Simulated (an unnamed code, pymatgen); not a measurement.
## Sc₂TiSiPb: diffraction from a script

Wanted: positions, intensities and indices of the lines of Sc2TiSiPb. The structure is made up (other elements in a known structure type) and was relaxed with DFT (r2SCAN) in that symmetry; it need not be stable.

Library: pymatgen 2026.9.24; kinematic powder X-ray diffraction, neutral independent atoms without anomalous dispersion, Lorentz-polarisation factor of an unpolarised beam without monochromator. For the neutron runs: kinematic powder neutron diffraction, constant wavelength, bound coherent scattering lengths of natural elements, Lorentz factor 1/(sin² θ cos θ), nuclear scattering alone.

## Run 1: Cu Kα1 X-rays, λ = 1.54056 Å

run.py:

```python
from pymatgen.analysis.diffraction.xrd import XRDCalculator
from pymatgen.core import Lattice, Structure

s = Structure.from_spacegroup(
    "I4mm", Lattice.tetragonal(4.38518, 12.70865),
    ["Pb", "Ti", "Sc", "Si"],
    [[0, 0, 0.06463],
     [0.5, 0.5, 0.06666],
     [0.5, 0, 0.25189],
     [0, 0, 0.37254]], tol=1e-3)
print(s.composition.formula, "|", len(s), "sites | density %.3f g/cm^3" % s.density)
calc = XRDCalculator(wavelength="CuKa1")
pat = calc.get_pattern(s, two_theta_range=(0, 65))
print("2theta      d       I   hkl x multiplicity")
for tt, d, i, hkls in zip(pat.x, pat.d_hkls, pat.y, pat.hkls):
    if i >= 2:
        print("%7.3f %7.4f %7.2f  " % (tt, d, i) + " ".join("(" + " ".join(map(str, h["hkl"])) + ")x%d" % h["multiplicity"] for h in hkls))
```

```console
$ python run.py
```

```text
Sc4 Ti2 Si2 Pb2 | 10 sites | density 5.070 g/cm^3
2theta      d       I   hkl x multiplicity
 13.925  6.3543   54.07  (0 0 2)x2
 21.418  4.1453   61.07  (1 0 1)x8
 28.062  3.1772   25.92  (0 0 4)x2
 28.767  3.1008   25.69  (1 1 0)x4
 29.289  3.0468   45.06  (1 0 3)x8
 32.092  2.7867  100.00  (1 1 2)x8
 40.622  2.2191   44.93  (1 1 4)x8
 41.009  2.1990    9.68  (1 0 5)x8
 41.135  2.1926   36.94  (2 0 0)x4
 42.651  2.1181   13.65  (0 0 6)x2
 43.633  2.0727   14.27  (2 0 2)x8
 46.835  1.9382   17.69  (2 1 1)x16
 50.535  1.8046   20.42  (2 0 4)x8
 51.294  1.7797   20.22  (2 1 3)x16
 52.260  1.7490   13.40  (1 1 6)x8
 54.671  1.6774    7.68  (1 0 7)x8
 59.485  1.5527    7.02  (2 1 5)x16
 59.581  1.5504   12.04  (2 2 0)x4
 60.748  1.5234   18.71  (2 0 6)x8
 61.515  1.5062    5.29  (2 2 2)x8
 64.070  1.4522    3.67  (3 0 1)x8
```

Time and hardware: 1.2 s on 4 threads of Arm Neoverse V2 (shared host), peak memory 0.16 GiB.

21 lines are printed; the strongest is 112 at 32.09° (d = 2.787 Å).

## Run 2: neutrons of λ = 1.1545 Å

File run.py:

```python
from pymatgen.analysis.diffraction.neutron import NDCalculator
from pymatgen.core import Lattice, Structure

s = Structure.from_spacegroup(
    "I4mm", Lattice.tetragonal(4.38518, 12.70865),
    ["Pb", "Ti", "Sc", "Si"],
    [[0, 0, 0.06463],
     [0.5, 0.5, 0.06666],
     [0.5, 0, 0.25189],
     [0, 0, 0.37254]], tol=1e-3)
print(s.composition.formula, "|", len(s), "sites | density %.3f g/cm^3" % s.density)
calc = NDCalculator(wavelength=1.1545)
pat = calc.get_pattern(s, two_theta_range=(0, 50))
rows = sorted(zip(pat.y, pat.x, pat.d_hkls, pat.hkls), key=lambda r: -r[0])[:25]
print("the strongest lines\n     I   2theta       d  hkl")
for i, tt, d, hkls in rows:
    print("%6.1f %8.3f %7.4f  " % (i, tt, d) + " ".join("(" + " ".join(map(str, h["hkl"])) + ")x%d" % h["multiplicity"] for h in hkls))
```

```console
$ python run.py
```

```text
Sc4 Ti2 Si2 Pb2 | 10 sites | density 5.070 g/cm^3
the strongest lines
     I   2theta       d  hkl
 100.0   23.910  2.7867  (1 1 2)x8
  67.2   30.155  2.2191  (1 1 4)x8
  65.7   10.424  6.3543  (0 0 2)x2
  46.1   30.529  2.1926  (2 0 0)x4
  40.1   21.843  3.0468  (1 0 3)x8
  38.6   16.009  4.1453  (1 0 1)x8
  33.0   44.534  1.5234  (2 0 6)x8
  29.0   32.342  2.0727  (2 0 2)x8
  28.4   37.854  1.7797  (2 1 3)x16
  25.9   38.543  1.7490  (1 1 6)x8
  24.6   37.311  1.8046  (2 0 4)x8
  24.0   43.718  1.5504  (2 2 0)x4
  23.7   48.194  1.4138  (1 1 8)x8
  18.4   20.936  3.1772  (0 0 4)x2
  17.5   34.655  1.9382  (2 1 1)x16
  15.9   45.070  1.5062  (2 2 2)x8
  15.7   21.458  3.1008  (1 1 0)x4
  15.3   31.630  2.1181  (0 0 6)x2
  15.3   48.949  1.3933  (2 2 4)x8
  11.2   40.257  1.6774  (1 0 7)x8
   8.9   49.386  1.3818  (3 0 3)x8
   6.8   49.199  1.3867  (3 1 0)x8
   6.3   43.651  1.5527  (2 1 5)x16
   6.0   30.437  2.1990  (1 0 5)x8
   5.3   42.615  1.5886  (0 0 8)x2
```

Time and hardware: 1.1 s on 4 threads of Arm Neoverse V2 (shared host), peak memory 0.16 GiB.

25 lines are printed; the strongest is 112 at 23.91° (d = 2.787 Å).

## Run 3: Cu Kα1 X-rays, λ = 1.54056 Å

File POSCAR:

```
sample
1.0
    4.3851792000     0.0000000000     0.0000000000
    0.0000000000     4.3851792000     0.0000000000
    0.0000000000     0.0000000000    12.7086484800
Pb Ti Sc Si
2 2 4 2
Direct
0.00000000 0.00000000 0.06463000
0.50000000 0.50000000 0.56463000
0.50000000 0.50000000 0.06666000
0.00000000 0.00000000 0.56666000
0.50000000 0.00000000 0.25189000
0.00000000 0.50000000 0.25189000
0.00000000 0.50000000 0.75189000
0.50000000 0.00000000 0.75189000
0.00000000 0.00000000 0.37254000
0.50000000 0.50000000 0.87254000
```

run.py:

```python
from pymatgen.analysis.diffraction.xrd import XRDCalculator
from pymatgen.core import Structure

s = Structure.from_file("POSCAR")
print(s.composition.formula, "|", len(s), "sites | density %.3f g/cm^3" % s.density)
calc = XRDCalculator(wavelength="CuKa1")
pat = calc.get_pattern(s, two_theta_range=(10, 65))
from math import pi
print("  2theta        Q        d        I  hkl")
for tt, d, i, hkls in zip(pat.x, pat.d_hkls, pat.y, pat.hkls):
    if i >= 0.1:
        print(f"{tt:8.3f} {2 * pi / d:8.4f} {d:8.4f} {i:8.2f}  " + " ".join("(" + " ".join(map(str, h["hkl"])) + ")x%d" % h["multiplicity"] for h in hkls))
```

```console
$ python run.py
```

```text
Sc4 Ti2 Si2 Pb2 | 10 sites | density 5.070 g/cm^3
  2theta        Q        d        I  hkl
  13.925   0.9888   6.3543    54.07  (0 0 2)x2
  21.418   1.5157   4.1453    61.07  (1 0 1)x8
  28.062   1.9776   3.1772    25.92  (0 0 4)x2
  28.767   2.0263   3.1008    25.69  (1 1 0)x4
  29.289   2.0623   3.0468    45.06  (1 0 3)x8
  32.092   2.2547   2.7867   100.00  (1 1 2)x8
  40.622   2.8314   2.2191    44.93  (1 1 4)x8
  41.009   2.8572   2.1990     9.68  (1 0 5)x8
  41.135   2.8656   2.1926    36.94  (2 0 0)x4
  42.651   2.9664   2.1181    13.65  (0 0 6)x2
  43.633   3.0314   2.0727    14.27  (2 0 2)x8
  46.835   3.2418   1.9382    17.69  (2 1 1)x16
  50.535   3.4818   1.8046    20.42  (2 0 4)x8
  51.294   3.5306   1.7797    20.22  (2 1 3)x16
  52.260   3.5924   1.7490    13.40  (1 1 6)x8
  54.671   3.7457   1.6774     7.68  (1 0 7)x8
  58.010   3.9552   1.5886     1.01  (0 0 8)x2
  59.485   4.0467   1.5527     7.02  (2 1 5)x16
  59.581   4.0526   1.5504    12.04  (2 2 0)x4
  60.748   4.1245   1.5234    18.71  (2 0 6)x8
  61.515   4.1715   1.5062     5.29  (2 2 2)x8
  64.070   4.3268   1.4522     3.67  (3 0 1)x8
```

Run time: 1.4 s on 4 threads of Arm Neoverse V2, with other jobs on the host, peak memory 0.17 GiB.

22 lines are printed; the strongest is 112 at 32.09° (d = 2.787 Å).

## Run 4

File run.py:

```python
from pymatgen.analysis.diffraction.xrd import XRDCalculator
from pymatgen.core import Lattice, Structure

s = Structure.from_spacegroup(
    "I4mm", Lattice.tetragonal(4.38518, 12.70865),
    ["Pb", "Ti", "Sc", "Si"],
    [[0, 0, 0.06463],
     [0.5, 0.5, 0.06666],
     [0.5, 0, 0.25189],
     [0, 0, 0.37254]], tol=1e-3)
print(s.composition.formula, "|", len(s), "sites | density %.3f g/cm^3" % s.density)
calc = XRDCalculator(wavelength="CuKa1", debye_waller_factors={"Pb": 0.0081, "Ti": 0.0157, "Sc": 0.013, "Si": 0.0146})
pat = calc.get_pattern(s, two_theta_range=(5, 55))
from math import pi
print("  2theta        Q        d        I  hkl")
for tt, d, i, hkls in zip(pat.x, pat.d_hkls, pat.y, pat.hkls):
    if i >= 1:
        print(f"{tt:8.3f} {2 * pi / d:8.4f} {d:8.4f} {i:8.2f}  " + " ".join("(" + " ".join(map(str, h["hkl"])) + ")x%d" % h["multiplicity"] for h in hkls))
```

```console
$ python run.py
```

```text
Sc4 Ti2 Si2 Pb2 | 10 sites | density 5.070 g/cm^3
  2theta        Q        d        I  hkl
  13.925   0.9888   6.3543    54.10  (0 0 2)x2
  21.418   1.5157   4.1453    61.10  (1 0 1)x8
  28.062   1.9776   3.1772    25.93  (0 0 4)x2
  28.767   2.0263   3.1008    25.70  (1 1 0)x4
  29.289   2.0623   3.0468    45.07  (1 0 3)x8
  32.092   2.2547   2.7867   100.00  (1 1 2)x8
  40.622   2.8314   2.2191    44.91  (1 1 4)x8
  41.009   2.8572   2.1990     9.68  (1 0 5)x8
  41.135   2.8656   2.1926    36.92  (2 0 0)x4
  42.651   2.9664   2.1181    13.65  (0 0 6)x2
  43.633   3.0314   2.0727    14.27  (2 0 2)x8
  46.835   3.2418   1.9382    17.68  (2 1 1)x16
  50.535   3.4818   1.8046    20.40  (2 0 4)x8
  51.294   3.5306   1.7797    20.21  (2 1 3)x16
  52.260   3.5924   1.7490    13.39  (1 1 6)x8
  54.671   3.7457   1.6774     7.68  (1 0 7)x8
```

Time and hardware: 1.1 s on 4 threads of Arm Neoverse V2 (shared host), peak memory 0.17 GiB.

What went wrong?

The fault: U values given where B is asked. The program takes B = 8π²U, about 79 times U, so these values damp almost nothing and high-angle lines come out too strong. This output isn't the pattern of the compound under the conditions meant.

**Reading.** The cell of run 1 is tetragonal, I4mm. All indices obey h+k+l=2n, so the lattice is body-centred (I). The space group sets no further condition on zones or rows. Absences alone leave I4, I-4, I4/m, I422, I4mm, I-4m2, I-42m and I4/mmm; intensities must choose among them.

[Logs are printed without paths, hosts, clocks, repeated set-up lines and the standing remarks that a program may print on its own settings, such as how far it seeks lower states.]

[A formula made up here can match a known compound.]
